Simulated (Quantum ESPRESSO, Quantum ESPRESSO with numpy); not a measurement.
# Strain and the band edges of NaMgBr3 (invented, perovskite type), part 2 of 2

What does a small strain do to the gap and valleys of NaMgBr3 (invented, perovskite type)? The cell was relaxed beforehand at this level; its volume lies 2.7 % under that of the starting entry.

Quantum ESPRESSO 7.5; DFT PBE, scalar-relativistic, plane waves, GBRV ultrasoft pseudopotentials.

So far. Step 6 (Ground state of the strained cell: uniform, -1 %): The run ends at a pressure of 0.83 GPa. Step 8 (Ground state of the strained cell: along z, +1 %): The run ends at a pressure of -0.25 GPa.

## Step 10: Ground state of the strained cell: along z, -1 %

The same strain reversed: the difference of the two runs gives the linear term.

The cell differs from the one that the last finished run ended in (c 5.364 → 5.258 Å).

File scf.in:

```
&control
   calculation = 'scf'
   prefix = 'x'
   outdir = './tmp'
   pseudo_dir = './pseudo'
   tprnfor = .true.
   tstress = .true.
/
&system
   ibrav = 0
   nat = 5
   ntyp = 3
   ecutwfc = 45.0
   ecutrho = 270.0
   occupations = 'fixed'
   nbnd = 22
/
&electrons
   conv_thr = 1.0d-10
   mixing_beta = 0.7
   electron_maxstep = 100
/
ATOMIC_SPECIES
 Na     22.9898  Na.upf
 Mg     24.3050  Mg.upf
 Br     79.9040  Br.upf
CELL_PARAMETERS angstrom
     5.311130960    0.000000000    0.000000000
     0.000000000    5.311130960    0.000000000
     0.000000000    0.000000000    5.258019650
ATOMIC_POSITIONS crystal
 Na     0.000000000   0.000000000   0.000000000
 Mg     0.500000000   0.500000000   0.500000000
 Br     0.500000000   0.500000000   0.000000000
 Br     0.500000000   0.000000000   0.500000000
 Br     0.000000000   0.500000000   0.500000000
K_POINTS automatic
 4 4 4 0 0 0
```

Started as:

```console
$ OMP_NUM_THREADS=1 mpirun -n 4 pw.x -nk 4 -in scf.in > scf.out
```

The log of the run:

```text
[banner, memory and clock lines left out]
Program PWSCF v.7.5

     Message from routine setup:
     using ibrav=0 with symmetry is DISCOURAGED, use correct ibrav instead

     G-vector sticks info

     bravais-lattice index     =            0
     lattice parameter (alat)  =      10.0366  a.u.
     unit-cell volume          =    1000.9049 (a.u.)^3
     number of atoms/cell      =            5
     number of atomic types    =            3
     number of electrons       =        40.00
[...]
atom    5 type  3   force =     0.00000000    0.00000000    0.00000000

     Total force =     0.000000     Total SCF correction =     0.000000

     Computing stress (Cartesian axis) and pressure

          total   stress  (Ry/bohr**3)                   (kbar)     P=        2.71
[...]
0.00000000   0.00001092   0.00000000            0.00        1.61        0.00
   0.00000000   0.00000000   0.00003351            0.00        0.00        4.93

     XML data file, charge density, pseudopotentials, collected wavefunctions
[key lines of the parts left out:]
!    total energy              =    -361.71467507 Ry
convergence has been achieved in  10 iterations
```

It took 20 s on 4 MPI ranks of Arm Neoverse V1, shared host; peak memory 0.19 GiB; 78 s of CPU time.

The run ends at a pressure of 0.27 GPa.

## Step 11: Strained cell: along z, -1 %

File bands.in:

```
&control
  verbosity = 'high'
   calculation = 'bands'
   prefix = 'x'
   outdir = './tmp'
   pseudo_dir = './pseudo'
/
&system
  nbnd = 29
   ibrav = 0
   nat = 5
   ntyp = 3
   ecutwfc = 45.0
   ecutrho = 270.0
   occupations = 'fixed'
/
&electrons
  diago_full_acc = .true.
  diago_thr_init = 1.0d-9
   conv_thr = 1.0d-10
   mixing_beta = 0.7
   electron_maxstep = 100
/
ATOMIC_SPECIES
 Na     22.9898  Na.upf
 Mg     24.3050  Mg.upf
 Br     79.9040  Br.upf
CELL_PARAMETERS angstrom
     5.311130960    0.000000000    0.000000000
     0.000000000    5.311130960    0.000000000
     0.000000000    0.000000000    5.258019650
ATOMIC_POSITIONS crystal
 Na     0.000000000   0.000000000   0.000000000
 Mg     0.500000000   0.500000000   0.500000000
 Br     0.500000000   0.500000000   0.000000000
 Br     0.500000000   0.000000000   0.500000000
 Br     0.000000000   0.500000000   0.500000000
K_POINTS crystal
 2
   0.000000000  0.000000000  0.000000000 1
   0.500000000  0.500000000  0.500000000 1
```

Started as:

```console
$ OMP_NUM_THREADS=1 mpirun -n 4 pw.x -nk 4 -in bands.in > bands.out
```

The log of the run:

```text
[banner, memory and clock lines left out]
Program PWSCF v.7.5

     Atomic positions and unit cell read from directory:
     ./tmp/x.save/

     Message from routine setup:
     using ibrav=0 with symmetry is DISCOURAGED, use correct ibrav instead

     Message from routine divide_et_impera:
     suboptimal parallelization: some nodes have no k-points

     G-vector sticks info

     bravais-lattice index     =            0
     lattice parameter (alat)  =      10.0366  a.u.
     unit-cell volume          =    1000.9049 (a.u.)^3
     number of atoms/cell      =            5
[...]
-73.0573 -49.6496 -39.8216 -39.8216 -39.8210 -21.5493 -21.5493 -21.5489
   -11.8869 -11.1172 -11.1063  -1.1964  -1.1794  -1.1794   1.1434   1.1434
     1.1539   1.4145   1.4267   1.4267   4.7410   5.1581   8.9655   8.9949
     9.0015   9.0015   9.0088  11.4820  11.4820

          k = 0.5000 0.5000 0.5051 (  5064 PWs)   bands (ev):

   -73.0573 -49.6496 -39.8216 -39.8216 -39.8210 -21.5494 -21.5494 -21.5491
   -11.3694 -11.3327 -11.3327  -2.8792  -0.4821  -0.4821  -0.4518   0.8334
     0.8382   1.9399   1.9649   1.9649   5.8339   7.7950   7.7950   7.8930
    10.7778  10.7957  10.7957  11.7344  11.7545

     XML data file, pseudopotentials, collected wavefunctions
```

Elapsed: 3.4 s, on 4 MPI ranks; peak memory 0.15 GiB; 13 s of CPU time.

From the highest filled level of the list; bands 1 to 20 are filled. Levels at the listed points:

| k1 | k2 | k3 | band 18 (eV) | band 19 (eV) | band 20 (eV) | band 21 (eV) | band 22 (eV) | band 23 (eV) |
| --- | --- | --- | --- | --- | --- | --- | --- | --- |
| 0 | 0 | 0 | -0.5504 | -0.5382 | -0.5382 | 2.776 | 3.193 | 7.001 |
| 0.5 | 0.5 | 0.5 | -0.025 | 0 | 0 | 3.869 | 5.83 | 5.83 |

## Step 12: Ground state of the strained cell: shear along [111], +1 %

A shear along [111] gives the trigonal potential and C44.

The cell differs from the one that the last finished run ended in (c 5.258 → 5.312 Å, α 90.0 → 88.8°, β 90.0 → 88.8°, γ 90.0 → 88.8°).

scf.in: that of step 10 with these lines changed.

```diff
@@ -27,5 +27,5 @@
 CELL_PARAMETERS angstrom
-     5.311130960    0.000000000    0.000000000
-     0.000000000    5.311130960    0.000000000
-     0.000000000    0.000000000    5.258019650
+     5.311130960    0.053111310    0.053111310
+     0.053111310    5.311130960    0.053111310
+     0.053111310    0.053111310    5.311130960
 ATOMIC_POSITIONS crystal
```

Started as:

```console
$ OMP_NUM_THREADS=1 mpirun -n 4 pw.x -nk 4 -in scf.in > scf.out
```

The log of the run:

```text
[banner, memory and clock lines left out]
Program PWSCF v.7.5

     Message from routine setup:
     using ibrav=0 with symmetry is DISCOURAGED, use correct ibrav instead

     G-vector sticks info

     bravais-lattice index     =            0
     lattice parameter (alat)  =      10.0376  a.u.
     unit-cell volume          =    1010.7138 (a.u.)^3
     number of atoms/cell      =            5
     number of atomic types    =            3
     number of electrons       =        40.00
[...]
atom    5 type  3   force =    -0.00000000    0.00000000    0.00000000

     Total force =     0.000000     Total SCF correction =     0.000000

     Computing stress (Cartesian axis) and pressure

          total   stress  (Ry/bohr**3)                   (kbar)     P=        0.14
[...]
-0.00001584   0.00000097  -0.00001584           -2.33        0.14       -2.33
  -0.00001584  -0.00001584   0.00000097           -2.33       -2.33        0.14

     XML data file, charge density, pseudopotentials, collected wavefunctions
[key lines of the parts left out:]
!    total energy              =    -361.71438757 Ry
convergence has been achieved in   9 iterations
```

Wall time 16 s (4 MPI ranks); peak memory 0.19 GiB; 63 s of CPU time.

The run ends at a pressure of 0.01 GPa.

## Step 13: Strained cell: shear along [111], +1 %

bands.in: that of step 11 with these lines changed.

```diff
@@ -28,5 +28,5 @@
 CELL_PARAMETERS angstrom
-     5.311130960    0.000000000    0.000000000
-     0.000000000    5.311130960    0.000000000
-     0.000000000    0.000000000    5.258019650
+     5.311130960    0.053111310    0.053111310
+     0.053111310    5.311130960    0.053111310
+     0.053111310    0.053111310    5.311130960
 ATOMIC_POSITIONS crystal
```

Started as:

```console
$ OMP_NUM_THREADS=1 mpirun -n 4 pw.x -nk 4 -in bands.in > bands.out
```

The log of the run:

```text
[banner, memory and clock lines left out]
Program PWSCF v.7.5

     Atomic positions and unit cell read from directory:
     ./tmp/x.save/

     Message from routine setup:
     using ibrav=0 with symmetry is DISCOURAGED, use correct ibrav instead

     Message from routine divide_et_impera:
     suboptimal parallelization: some nodes have no k-points

     G-vector sticks info

     bravais-lattice index     =            0
     lattice parameter (alat)  =      10.0376  a.u.
     unit-cell volume          =    1010.7138 (a.u.)^3
     number of atoms/cell      =            5
[...]
-73.1657 -49.7401 -39.9304 -39.9304 -39.9264 -21.6406 -21.6389 -21.6389
   -11.9321 -11.1762 -11.1762  -1.2806  -1.2000  -1.2000   1.0278   1.0278
     1.1496   1.2675   1.4050   1.4050   4.6139   5.0831   8.8189   8.8189
     8.9438   9.0301   9.0301  11.2747  11.4318

          k = 0.4902 0.4902 0.4902 (  5130 PWs)   bands (ev):

   -73.1657 -49.7401 -39.9305 -39.9305 -39.9265 -21.6408 -21.6390 -21.6390
   -11.4408 -11.3853 -11.3853  -2.9111  -0.5374  -0.5033  -0.5033   0.7606
     0.7606   1.8667   1.8869   1.8869   5.7610   7.6736   7.6736   7.8345
    10.5517  10.7276  10.7276  11.4910  11.5221

     XML data file, pseudopotentials, collected wavefunctions
```

Elapsed: 3.3 s, on 4 MPI ranks; peak memory 0.15 GiB; 13 s of CPU time.

From the highest filled level of the list; bands 1 to 20 are filled. Levels at the listed points:

| k1 | k2 | k3 | band 18 (eV) | band 19 (eV) | band 20 (eV) | band 21 (eV) | band 22 (eV) | band 23 (eV) |
| --- | --- | --- | --- | --- | --- | --- | --- | --- |
| 0 | 0 | 0 | -0.6194 | -0.4819 | -0.4819 | 2.727 | 3.196 | 6.932 |
| 0.5 | 0.5 | 0.5 | -0.0202 | 0 | 0 | 3.874 | 5.787 | 5.787 |

## Step 14: Ground state of the strained cell: shear along [111], -1 %

The same strain reversed: the difference of the two runs gives the linear term.

The cell differs from the one that the last finished run ended in (α 88.8 → 91.1°, β 88.8 → 91.1°, γ 88.8 → 91.1°).

scf.in: that of step 12 with these lines changed.

```diff
@@ -27,5 +27,5 @@
 CELL_PARAMETERS angstrom
-     5.311130960    0.053111310    0.053111310
-     0.053111310    5.311130960    0.053111310
-     0.053111310    0.053111310    5.311130960
+     5.311130960   -0.053111310   -0.053111310
+    -0.053111310    5.311130960   -0.053111310
+    -0.053111310   -0.053111310    5.311130960
 ATOMIC_POSITIONS crystal
```

Started as:

```console
$ OMP_NUM_THREADS=1 mpirun -n 4 pw.x -nk 4 -in scf.in > scf.out
```

The log of the run:

```text
[banner, memory and clock lines left out]
Program PWSCF v.7.5

     Message from routine setup:
     using ibrav=0 with symmetry is DISCOURAGED, use correct ibrav instead

     G-vector sticks info

     bravais-lattice index     =            0
     lattice parameter (alat)  =      10.0376  a.u.
     unit-cell volume          =    1010.7097 (a.u.)^3
     number of atoms/cell      =            5
     number of atomic types    =            3
     number of electrons       =        40.00
[...]
atom    5 type  3   force =    -0.00000000   -0.00000000   -0.00000000

     Total force =     0.000000     Total SCF correction =     0.000000

     Computing stress (Cartesian axis) and pressure

          total   stress  (Ry/bohr**3)                   (kbar)     P=        0.14
[...]
0.00001555   0.00000095   0.00001555            2.29        0.14        2.29
   0.00001555   0.00001555   0.00000095            2.29        2.29        0.14

     XML data file, charge density, pseudopotentials, collected wavefunctions
[key lines of the parts left out:]
!    total energy              =    -361.71438824 Ry
convergence has been achieved in   9 iterations
```

It took 16 s on 4 MPI ranks; peak memory 0.19 GiB.

The run ends at a pressure of 0.01 GPa.

## Step 15: Strained cell: shear along [111], -1 %

bands.in: that of step 13 with these lines changed.

```diff
@@ -28,5 +28,5 @@
 CELL_PARAMETERS angstrom
-     5.311130960    0.053111310    0.053111310
-     0.053111310    5.311130960    0.053111310
-     0.053111310    0.053111310    5.311130960
+     5.311130960   -0.053111310   -0.053111310
+    -0.053111310    5.311130960   -0.053111310
+    -0.053111310   -0.053111310    5.311130960
 ATOMIC_POSITIONS crystal
```

Started as:

```console
$ OMP_NUM_THREADS=1 mpirun -n 4 pw.x -nk 4 -in bands.in > bands.out
```

The log of the run:

```text
[banner, memory and clock lines left out]
Program PWSCF v.7.5

     Atomic positions and unit cell read from directory:
     ./tmp/x.save/

     Message from routine setup:
     using ibrav=0 with symmetry is DISCOURAGED, use correct ibrav instead

     Message from routine divide_et_impera:
     suboptimal parallelization: some nodes have no k-points

     G-vector sticks info

     bravais-lattice index     =            0
     lattice parameter (alat)  =      10.0376  a.u.
     unit-cell volume          =    1010.7097 (a.u.)^3
     number of atoms/cell      =            5
[...]
-73.1657 -49.7402 -39.9319 -39.9277 -39.9277 -21.6400 -21.6400 -21.6387
   -11.9320 -11.1762 -11.1762  -1.2529  -1.2529  -1.1747   1.0083   1.0872
     1.0872   1.3373   1.3373   1.4253   4.6138   5.0831   8.8221   8.8221
     8.9151   9.0417   9.0417  11.3334  11.3334

          k = 0.5103 0.5103 0.5103 (  5184 PWs)   bands (ev):

   -73.1657 -49.7402 -39.9319 -39.9278 -39.9278 -21.6402 -21.6402 -21.6389
   -11.4221 -11.4221 -11.3671  -2.9111  -0.5272  -0.5272  -0.4892   0.7604
     0.7604   1.8756   1.8756   1.8891   5.7607   7.6215   7.7803   7.7803
    10.6132  10.6132  10.7801  11.5219  11.5882

     XML data file, pseudopotentials, collected wavefunctions
```

It took 3.2 s on 4 MPI ranks; peak memory 0.15 GiB; 12 s of CPU time.

From the highest filled level of the list; bands 1 to 20 are filled. Levels at the listed points:

| k1 | k2 | k3 | band 18 (eV) | band 19 (eV) | band 20 (eV) | band 21 (eV) | band 22 (eV) | band 23 (eV) |
| --- | --- | --- | --- | --- | --- | --- | --- | --- |
| 0 | 0 | 0 | -0.5518 | -0.5518 | -0.4638 | 2.725 | 3.194 | 6.933 |
| 0.5 | 0.5 | 0.5 | -0.0135 | -0.0135 | 0 | 3.872 | 5.732 | 5.891 |

## Step 16: Deformation potentials

Levels of different cells share no zero. Differences between bands need none; single edges are taken against the potential at the nuclei and a deep semicore band.

This step: DFT PBE, scalar-relativistic, plane waves, GBRV ultrasoft pseudopotentials (Quantum ESPRESSO with numpy post-processing).

This step gave:

```yaml
bulk_modulus: 25.9 GPa
conduction_volume_potential: -1.541 eV, from the deepest semicore band
valence_volume_potential: 2.342 eV, from the deepest semicore band
c11: 46.7 GPa
c12: 15.6 GPa
c44: 11.6 GPa
effective_acoustic_potentials: 1.54 eV, electrons, as the scattering model takes them: the volume part, with a shear part where a uniaxial potential or b and d were obtained; below cubic symmetry the r.m.s. over the strain directions that were run, each counted once
volume_deformation_potential_of_the_gap: -3.883 eV, dE_gap/dlnV
pressure_coefficient_of_the_gap: 149.7 meV/GPa
```

Central differences at +-0.01; hydro per unit volume strain; trig: xy = yz = xz; mean over a degenerate set; potential at the nuclei: smooth potential under a Gaussian of 0.2 Å, mean over atoms; neither reference gives absolute potentials. Deformation, by row:

| strain | band | point | kx (Å⁻¹) | ky (Å⁻¹) | kz (Å⁻¹) | dE/d(strain), from the electrostatic potential at the nuclei (eV) | the same from the deepest semicore band (eV) | lowest branch less the mean (eV) | highest branch less the mean (eV) |
| --- | --- | --- | --- | --- | --- | --- | --- | --- | --- |
| hydro | conduction | Γ | 0 | 0 | 0 | -3.914 | -1.541 | - | - |
| hydro | valence | R | -0.592 | -0.592 | -0.592 | -0.031 | 2.342 | 0 | 0 |
| zz | conduction | Γ | 0 | 0 | 0 | -3.935 | -1.563 | - | - |
| zz | valence | R | -0.592 | -0.592 | -0.592 | -0.027 | 2.344 | -0.833 | 1.666 |
| trig | conduction | Γ | 0 | 0 | 0 | 0.004 | 0.006 | - | - |
| trig | valence | R | -0.592 | -0.592 | -0.592 | -0.002 | 0 | -1.124 | 0.562 |

One per cent more volume, by uniform scaling, moves the gap of 2.74 eV by -39 meV.

## Step 17: Results

| Quantity | Value |
| --- | --- |
| bulk modulus | 25.9 GPa |
| conduction volume potential | -1.541 eV, from the deepest semicore band |
| valence volume potential | 2.342 eV, from the deepest semicore band |
| C11 | 46.7 GPa |
| C12 | 15.6 GPa |
| C44 | 11.6 GPa |
| effective acoustic potentials | 1.54 eV, electrons, as the scattering model takes them: the volume part, with a shear part where a uniaxial potential or b and d were obtained; below cubic symmetry the r.m.s. over the strain directions that were run, each counted once |
| volume deformation potential of the gap | -3.883 eV, dE_gap/dlnV |
| pressure coefficient of the gap | 149.7 meV/GPa |

The gap changes by -3.88 eV per unit of uniform volume strain, and by 150 meV per GPa of hydrostatic pressure. Uniform shrinking of the cell opens the gap. Differences between bands need no reference. Shifts of a single edge depend on the reference, and neither one used here is absolute. Spin–orbit coupling is left out, which can shift and split bands of the heavier elements. The structure was built on a prototype and is not known to exist; its stability against other structures was not tested. A zone-centre mode is imaginary: this structure is unstable and would distort.

[Launcher and loader lines and one remark on files are left out of these logs.]

[Logs are printed without paths, hosts, clocks, repeated set-up lines and the standing remarks that a program may print on its own settings, such as how far it seeks lower states.]

[Hosts, paths, dates, database ids (printed as entryN), source tags and the programs' standing remarks are cut or masked in the printed files.]
